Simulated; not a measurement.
# What other settings do to the phonons of SiSn2 (model cell, started as antifluorite), part 2 of 2

Wanted: the effect of changed and faulty phonon settings on SiSn2 (model cell, started as antifluorite).

DFT PBE, scalar-relativistic, plane waves, PAW.

So far, highest frequency on the path or at a solved wavevector (cm⁻¹): step 3 (the dispersion) 178.

The structure was built from a prototype and need not be the compound's stable phase.

## (5) Test: a typed displacement of 0.0005 Å

The change under test: a typed displacement of 0.0005 Å. A short step drowns in force noise and a long one picks up anharmonic terms. Against the base run the input also has finite displacements, to which this key belongs, in place of linear response, in a 2×2×2 supercell.

Input file input.yaml:

```yaml
crystal:
  lattice:
    - [0.0, 3.4108900824, 3.4108900824]
    - [3.4108900824, 0.0, 3.4108900824]
    - [3.4108900824, 3.4108900824, 0.0]
  atoms:
    - { symbol: Si, position: [0.0, 0.0, 0.0] }
    - { symbol: Sn, position: [0.25, 0.25, 0.25] }
    - { symbol: Sn, position: [0.75, 0.75, 0.75] }
kpoints:
  mp_grid: { grid: [12, 12, 12] }
hamiltonian:
  xc: pbe
scf:
  occupations: { method: methfessel_paxton, width: 0.2 }
output:
  eigenvalues: true
phonons:
  method: fd
  supercell: [2, 2, 2]
  temperatures: { t_max: 1000, t_step: 50 }
  qpath:
    path:
      - [[0.0, 0.0, 0.0], [0.5, 0.0, 0.5], [0.625, 0.25, 0.625]]
      - [[0.375, 0.375, 0.75], [0.0, 0.0, 0.0], [0.5, 0.5, 0.5], [0.5, 0.25, 0.75], [0.5, 0.0, 0.5]]
    npoints: 10
  amplitude: 0.0005
```

Launch:

```sh
$ dft run input.yaml --threads 4 --pin off --max-ram 7168MiB --backend cpu --events-out ev --progress --plain --runs-dir out
```

Numbers of over 12 decimals in the logs are rounded to 6 here.

What it wrote:

```text
[...]
Crystal: 24 atoms, lattice volume = 634.926 Å³
Basis set: ecut = 420 eV, 12339 PW (Γ), exchange–correlation on 144×144×144 points (8 copies of the dense FFT grid, shifted against one another)
Bands: 153, of which v1, the nominal top of the filled ones, is band 128 counted from 1 (127 counted from 0)
Symmetry: 384 space group operations
k-points: 16 of 216
[...]
SCF iter   1: F=—  HF=-101466.573568 eV  |F-HF|=—  |Δ(HF+E_count)|=         —  Δρ=1.74e-9  dr2=1.87e-14  ethr=1.00e-12  ⟨swp⟩=3.0  Hψ=6271  notcnv=0  defer=12
[...]
SCF iter   2: F=-101466.573568 eV  HF=-101466.573568 eV  |F-HF|=1.02e-10  |Δ(HF+E_count)|=  1.46e-11  S|Δr|=    0.00e0  Δρ=6.56e-10  dr2=2.52e-15  ethr=1.00e-12  ⟨swp⟩=6.9  Hψ=7799  notcnv=0
SCF 1 converged in 2 iterations: F = -101466.573568 eV  dr2 = 2.52e-15
[...]
Crystal: 3 atoms, lattice volume = 79.366 Å³
Basis set: ecut = 420 eV, 1471 PW (Γ), exchange–correlation on 72×72×72 points (8 copies of the dense FFT grid, shifted against one another)
Bands: 20, of which v1, the nominal top of the filled ones, is band 16 counted from 1 (15 counted from 0)
Symmetry: 48 space group operations
k-points: 72 of 1728
[...]
SCF iter   3: F=-12683.321696 eV  HF=-12683.321696 eV  |F-HF|=8.40e-10  |Δ(HF+E_count)|=   2.06e-9  S|Δr|=    0.00e0  Δρ=1.07e-6  dr2=1.05e-9  ethr=1.02e-11  ⟨swp⟩=1.0  Hψ=4118  notcnv=0
SCF 2 converged in 3 iterations: F = -12683.321696 eV  dr2 = 1.05e-9
[...]
Symmetry: 8 space group operations
k-points: 30 of 216 (time reversal used)
[...]
SCF iter   7: F=-101466.573568 eV  HF=-101466.573568 eV  |F-HF|=1.46e-11  |Δ(HF+E_count)|=    0.00e0  S|Δr|=    0.00e0  Δρ=2.54e-9  dr2=5.18e-14  ethr=1.00e-12  ⟨swp⟩=5.5  Hψ=16477  notcnv=0
SCF 3 converged in 7 iterations: F = -101466.573568 eV  dr2 = 5.18e-14
[...]
Symmetry: 4 space group operations
k-points: 46 of 216 (time reversal used)
[...]
SCF iter   6: F=-101466.573568 eV  HF=-101466.573568 eV  |F-HF|=2.91e-11  |Δ(HF+E_count)|=  1.46e-11  S|Δr|=    0.00e0  Δρ=5.98e-9  dr2=2.23e-13  ethr=1.00e-12  ⟨swp⟩=5.0  Hψ=30973  notcnv=0
SCF 4 converged in 6 iterations: F = -101466.573568 eV  dr2 = 2.23e-13
SCF converged after 2 iterations
[...]
Free energy (F): -101466.573568 eV
[...]
Internal energy: -101466.580603 eV  (E = F + TS)
E sigma→0 (E₀):  -101466.575327 eV
Entropy (-TS):   0.007035 eV (0.293 meV/atom)
Fermi energy:    8.863261 eV
[...]
--- Band table (eV; the first three rows and the last of 16) ---
  k-point 0: bands = [... 124 lower, 7.8516, 7.8516, 7.8516, 8.6061, 8.6061, 8.6061, 8.6061, 8.6061, ... 21 higher]
  k-point 1: bands = [... 124 lower, 8.1618, 8.1618, 8.1618, 8.2172, 8.2172, 8.6464, 8.6464, 8.9331, ... 21 higher]
  k-point 2: bands = [... 124 lower, 8.5004, 8.5004, 8.5004, 8.5716, 8.5716, 8.7307, 8.7307, 8.9733, ... 21 higher]
  k-point 15: bands = [... 124 lower, 8.4511, 8.4511, 8.6405, 8.6405, 9.6219, 9.6219, 9.7376, 9.7376, ... 21 higher]
--- Phonons: 2 displaced members + reference (amplitude 0.0005 Å, Σ member SCF iterations 13) ---
  symmetry images taken by strict's conditions (phonons.symmetry_images: auto; settled by no image being taken that strict refuses)
  ASR residual: 8.362e-5 → 0.000e0 eV/Å²; symmetrization residual: 2.716e-5 eV/Å²
  largest component of a force at the reference: 8.0e-18 eV/Å
  ASR residual per site (eV/Å²): 8.36e-5 6.21e-5 6.21e-5
  Γ frequencies (cm⁻¹): 0.00 0.00 0.00 96.84 96.84 96.84 178.01 178.01 178.01
[...]
zero-point energy: 0.052294 eV/cell   skipped modes (ω ≤ 0): 3   left out of the sums: 8.14e-5 of the cell's modes: C_V's classical limit lies that fraction below 3 k_B per atom; for a crystal, a wire or a layer, F and S can be off by more, and a phonons.interpolated_qmesh denser along its periods is the remedy for the sampling
```

It took 3.4 min on 4 threads of Arm Neoverse V2, shared host; peak memory 4.5 GiB.

Numbers from this step:

```yaml
atoms_in_the_supercell: 24
sum_rule_residual_before_enforcement: 8.36e-5 eV/Å²
lowest_frequency_on_the_path: 0 cm⁻¹
highest_frequency_on_the_path_or_at_a_solved_wavevector: 178 cm⁻¹
mean_frequency: 93.7 cm⁻¹
debye_temperature_second_moment: 196 K
logarithmic_mean_frequency: 80.6 cm⁻¹
zero_point_energy_per_atom: 17.43 meV
heat_capacity_at_300_k: 24.42 J/(mol atoms K)
vibrational_entropy_at_300_k: 48.91 J/(mol atoms K)
```

Patterns of degenerate modes are one choice out of their space. The modes at Γ (shares of kinetic energy by element, %):

```tsv
mode	frequency (cm⁻¹)	symmetry	Si %	Sn %
1	0.0	acoustic	11	89
2	0.0	acoustic	11	89
3	0.0	acoustic	11	89
4	96.8	T2g	0	100
5	96.8	T2g	0	100
6	96.8	T2g	0	100
7	178.0	T1u	89	11
8	178.0	T1u	89	11
9	178.0	T1u	89	11
```

With finite displacements and a typed displacement of 0.0005 Å in place of linear response, the modes at Γ move by less than 0.1 cm⁻¹.

## (6) Test: Gaussian smearing 0.01 eV

The change under test: Gaussian smearing 0.01 eV. Smearing changes how the states near the Fermi level or the gap screen a displacement. Against the base run the input also has a 2×2×2 q mesh.

input.yaml, as its differences from that of step 5:

```diff
@@ -14,3 +14,3 @@
 scf:
-  occupations: { method: methfessel_paxton, width: 0.2 }
+  occupations: { method: gaussian, width: 0.01 }
 output:
@@ -18,4 +18,4 @@
 phonons:
-  method: fd
-  supercell: [2, 2, 2]
+  method: dfpt
+  qmesh: [2, 2, 2]
   temperatures: { t_max: 1000, t_step: 50 }
@@ -26,2 +26 @@
     npoints: 10
-  amplitude: 0.0005
```

What it wrote:

```text
[...]
Crystal: 3 atoms, lattice volume = 79.366 Å³
Basis set: ecut = 420 eV, 1471 PW (Γ), exchange–correlation on 72×72×72 points (8 copies of the dense FFT grid, shifted against one another)
Bands: 20, of which v1, the nominal top of the filled ones, is band 16 counted from 1 (15 counted from 0)
Symmetry: 48 space group operations
k-points: 72 of 1728
[...]
SCF iter   1: F=—  HF=-12683.322135 eV  |F-HF|=—  |Δ(HF+E_count)|=         —  Δρ=1.34e-3  dr2=1.33e-3  ethr=1.77e-3  ⟨swp⟩=6.2  Hψ=7570  notcnv=0
[...]
SCF iter   8: F=-12683.321330 eV  HF=-12683.321330 eV  |F-HF|=1.82e-12  |Δ(HF+E_count)|=    0.00e0  Δρ=2.93e-8  dr2=8.72e-13  ethr=1.00e-12  ⟨swp⟩=6.3  Hψ=6210  notcnv=0
SCF 1 converged in 8 iterations: F = -12683.321330 eV  dr2 = 8.72e-13
[...]
SCF iter   7: F=-12683.321330 eV  HF=-12683.321330 eV  |F-HF|=1.09e-11  |Δ(HF+E_count)|=  4.18e-11  Δρ=1.03e-7  dr2=8.29e-12  ethr=1.00e-12  ⟨swp⟩=2.0  Hψ=3543  notcnv=0
SCF 2 converged in 7 iterations: F = -12683.321330 eV  dr2 = 8.29e-12
[...]
SCF converged after 8 iterations
Free energy (F): -12683.321330 eV
[...]
Internal energy: -12683.321221 eV  (E = F + TS)
E sigma→0 (E₀):  -12683.321275 eV
Entropy (-TS):   -0.000109 eV (-0.036 meV/atom)
Fermi energy:    8.857093 eV
[...]
--- Band table (eV; the first three rows and the last of 72) ---
  k-point 0: bands = [... 12 lower, 6.3502, 7.7363, 7.7363, 7.7363, 7.8516, 7.8516, 7.8516, 12.6911]
  k-point 1: bands = [... 12 lower, 5.9388, 7.3948, 7.3948, 7.5269, 8.2172, 8.2172, 8.9501, 12.3746]
  k-point 2: bands = [... 12 lower, 5.4036, 7.0666, 7.0666, 7.9692, 8.5716, 8.5716, 10.2376, 12.0325]
  k-point 71: bands = [... 12 lower, 1.3006, 4.3698, 8.1912, 8.1912, 9.6103, 10.8029, 13.3383, 14.0202]
[...]
ASR residual: 4.661e-5 → 0.000e0 eV/Å²; symmetrization residual: 2.798e-6 eV/Å²
  ASR residual per site (eV/Å²): 1.83e-6 4.66e-5 4.66e-5
  Γ frequencies (cm⁻¹): 0.00 0.00 0.00 108.00 108.00 108.00 176.60 176.60 176.60
--- Phonons (arbitrary-q DFPT): 3 irreducible q on the 2×2×2 mesh ---
[...]
interpolated dispersion: 62 rows × 9 modes
[...]
```

Wall time 96 s (4 threads); peak memory 2 GiB.

This step gave:

```yaml
sum_rule_residual_before_enforcement: 4.66e-5 eV/Å²
highest_frequency_on_the_path_or_at_a_solved_wavevector: 176.6 cm⁻¹
mean_frequency: 92.3 cm⁻¹
debye_temperature_second_moment: 195 K
logarithmic_mean_frequency: 78.3 cm⁻¹
highest_optical_mode_at_the_zone_centre_no_lo_to_term: 176.6 cm⁻¹
lowest_optical_zone_centre_mode: 108 cm⁻¹
lowest_mode_on_the_q_mesh_acoustic_modes_at_gamma_apart: 34.54 cm⁻¹
zero_point_energy_per_atom: 17.17 meV
heat_capacity_at_300_k: 24.43 J/(mol atoms K)
vibrational_entropy_at_300_k: 49.64 J/(mol atoms K)
edges_of_the_widest_gap_between_branches_on_path_and_mesh: 108, 147.3 cm⁻¹
```

Frequencies (cm⁻¹) solved at each irreducible wavevector; negative means imaginary. Frequencies by wavevector, by row:

```tsv
q in reciprocal lattice units	star	mode 1	mode 2	mode 3	mode 4	mode 5	mode 6	mode 7	mode 8	mode 9
0 0 0	1	0	0	0	108	108	108	176.6	176.6	176.6
0 0 -0.5	4	34.5	34.5	49.9	81.7	81.7	84.4	147.3	153.8	153.8
0 -0.5 -0.5	3	43.1	43.1	49.8	51.1	51.1	91.2	153.1	153.1	167.2
```

Patterns of degenerate modes are one choice out of their space. The modes at Γ (shares of kinetic energy by element, %):

```tsv
mode	frequency (cm⁻¹)	symmetry	Si %	Sn %
1	0.0	acoustic	11	89
2	0.0	acoustic	11	89
3	0.0	acoustic	11	89
4	108.0	T2g	0	100
5	108.0	T2g	0	100
6	108.0	T2g	0	100
7	176.6	T1u	89	11
8	176.6	T1u	89	11
9	176.6	T1u	89	11
```

Displacements in mode 4 (108.0 cm⁻¹), the largest set to 1:
```
Si1  0.00  0.00  0.00
Sn2  0.05 -0.04 -1.00
Sn3 -0.05  0.04  1.00
```

Displacements in mode 9 (176.6 cm⁻¹), the largest set to 1:
```
Si1  0.00  1.00  0.35
Sn2  0.00 -0.12 -0.04
Sn3  0.00 -0.12 -0.04
```

With Gaussian smearing 0.01 eV the modes at Γ move by up to 11.2 cm⁻¹.

## (7) What came out

```json
{"highest optical mode at the zone centre (no LO-TO term), base": "178 cm⁻¹", "lowest optical zone-centre mode, base": "96.8 cm⁻¹", "highest optical mode at the zone centre (no LO-TO term), a typed displacement of 0.0005 Å": "178 cm⁻¹", "lowest optical zone-centre mode, a typed displacement of 0.0005 Å": "96.8 cm⁻¹", "highest optical mode at the zone centre (no LO-TO term), Gaussian smearing 0.01 eV": "177 cm⁻¹", "lowest optical zone-centre mode, Gaussian smearing 0.01 eV": "108 cm⁻¹"}
```

In words: Of the tests that ran, the largest move (11.2 cm⁻¹) comes with Gaussian smearing 0.01 eV. With Raman on, field off the run was refused at the start: Raman tensors without the field response. With finite displacements and a typed displacement of 0.0005 Å in place of linear response, the modes at Γ move by less than 0.1 cm⁻¹. With Gaussian smearing 0.01 eV the modes at Γ move by up to 11.2 cm⁻¹. The base run itself has imaginary modes: it ran to its end, but the structure is not a minimum. With no gap, or one that is small against the smearing, the frequencies hang on the k mesh and the smearing, most of all near Kohn anomalies. Spin-orbit coupling is left out, which can matter for the heavy elements here. The starting cell was built on a prototype and not taken from a measurement, so the phase need not exist. These are harmonic frequencies at zero temperature: anharmonic shifts, linewidths and thermal expansion are left out.

[Logs are printed without paths, hosts, clocks, repeated set-up lines and the standing remarks that a program may print on its own settings, such as how far it seeks lower states.]

[Hosts, paths, dates, database ids (printed as entryN), source tags and the programs' standing remarks are cut or masked in the printed files.]
